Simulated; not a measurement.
Computed results, one entry a study.

## Simulated STM of Rh(110)-(1x2)-Ge, hollow site

The cell holds 11 atoms: 10 Rh and 1 Ge. Its edges and angles: a = 7.600 Å, b = 2.687 Å, c = 23.687 Å, α = 90.0°, β = 90.0°, γ = 90.0°. Vacuum lies along c.

```xyz
11
Lattice="7.6000 0.0000 0.0000 0.0000 2.6870 0.0000 0.0000 0.0000 23.6870" Properties=species:S:1:pos:R:3
Rh    0.0000    0.0000    8.5000
Rh    3.8000    0.0000    8.5000
Rh    1.9000    1.3435    9.8435
Rh    5.7000    1.3435    9.8435
Rh    0.0035    0.0000   11.1782
Rh    3.7965    0.0000   11.1782
Rh    1.9000    1.3435   12.5559
Rh    5.7000    1.3435   12.5848
Rh   -0.0316    0.0000   13.8818
Rh    3.8316    0.0000   13.8818
Ge    1.9000    1.3435   15.0692
```

- method: plane-wave DFT, PBE, built-in PAW; Tersoff-Hamann images (and 3 further levels or steps)
- program: unnamed code
- settings of one run: cutoff 420 eV, 8×22×1 k-mesh, Fermi-Dirac occupations, smearing width 0.05 eV, surface Rh(110)-(1x2)-Ge, hollow site, biases (-0.1, -0.5, -1, 0.1, 0.5, 1) V, heights (3, 4.5) Å, PAW set soft 2
- cost: 6 runs, 5.8 min in all on 4 threads of Intel Xeon Platinum 8488C (Sapphire Rapids), shared host (the runs of this entry)
- notes: The program’s warnings: xc potential rough in thin density. Windows of 0.1 eV or less hold few states of the mesh, so their images are sensitive to sampling. The in-plane cell was held at the value typed in, not relaxed. Spin-orbit coupling is left out, which matters for the bands of elements this heavy.
- work function: 4.66 eV
- filled states, sample bias -0.1 V, setpoint the mean density at 3 Å: corrugation 1.6 Å, highest over Ge
- filled states, sample bias -0.1 V, setpoint the mean density at 4.5 Å: corrugation 1.1 Å, highest over Ge
- filled states, sample bias -0.5 V, setpoint the mean density at 3 Å: corrugation 1.5 Å, highest over Ge
- filled states, sample bias -0.5 V, setpoint the mean density at 4.5 Å: corrugation 1.0 Å, highest over Ge
- filled states, sample bias -1 V, setpoint the mean density at 3 Å: corrugation 1.3 Å, highest over Ge
- filled states, sample bias -1 V, setpoint the mean density at 4.5 Å: corrugation 0.94 Å, highest over Ge
- empty states, sample bias +0.1 V, setpoint the mean density at 3 Å: corrugation 1.2 Å, highest over Ge
- empty states, sample bias +0.1 V, setpoint the mean density at 4.5 Å: corrugation 0.71 Å, highest over Ge
- empty states, sample bias +0.5 V, setpoint the mean density at 3 Å: corrugation 1.0 Å, highest over Ge
- empty states, sample bias +0.5 V, setpoint the mean density at 4.5 Å: corrugation 0.63 Å, highest over Ge
- empty states, sample bias +1 V, setpoint the mean density at 3 Å: corrugation 1.3 Å, highest over Ge
- empty states, sample bias +1 V, setpoint the mean density at 4.5 Å: corrugation 1.1 Å, highest over Ge

The bright spots lie over Ge in the filled states and over Ge in the empty states, with corrugations from 0.63 to 1.6 Å. Between 3 and 5 Å the density falls as exp(−2κz) with κ from 1.11 to 1.25 Å⁻¹, so the current drops by a factor of 9.3 to 12 per ångström.

[Logs are printed without paths, hosts, clocks, repeated set-up lines and the standing remarks that a program may print on its own settings, such as how far it seeks lower states.]

[Hosts, paths, dates, database ids (printed as entryN), source tags and the programs' standing remarks are cut or masked in the printed files.]
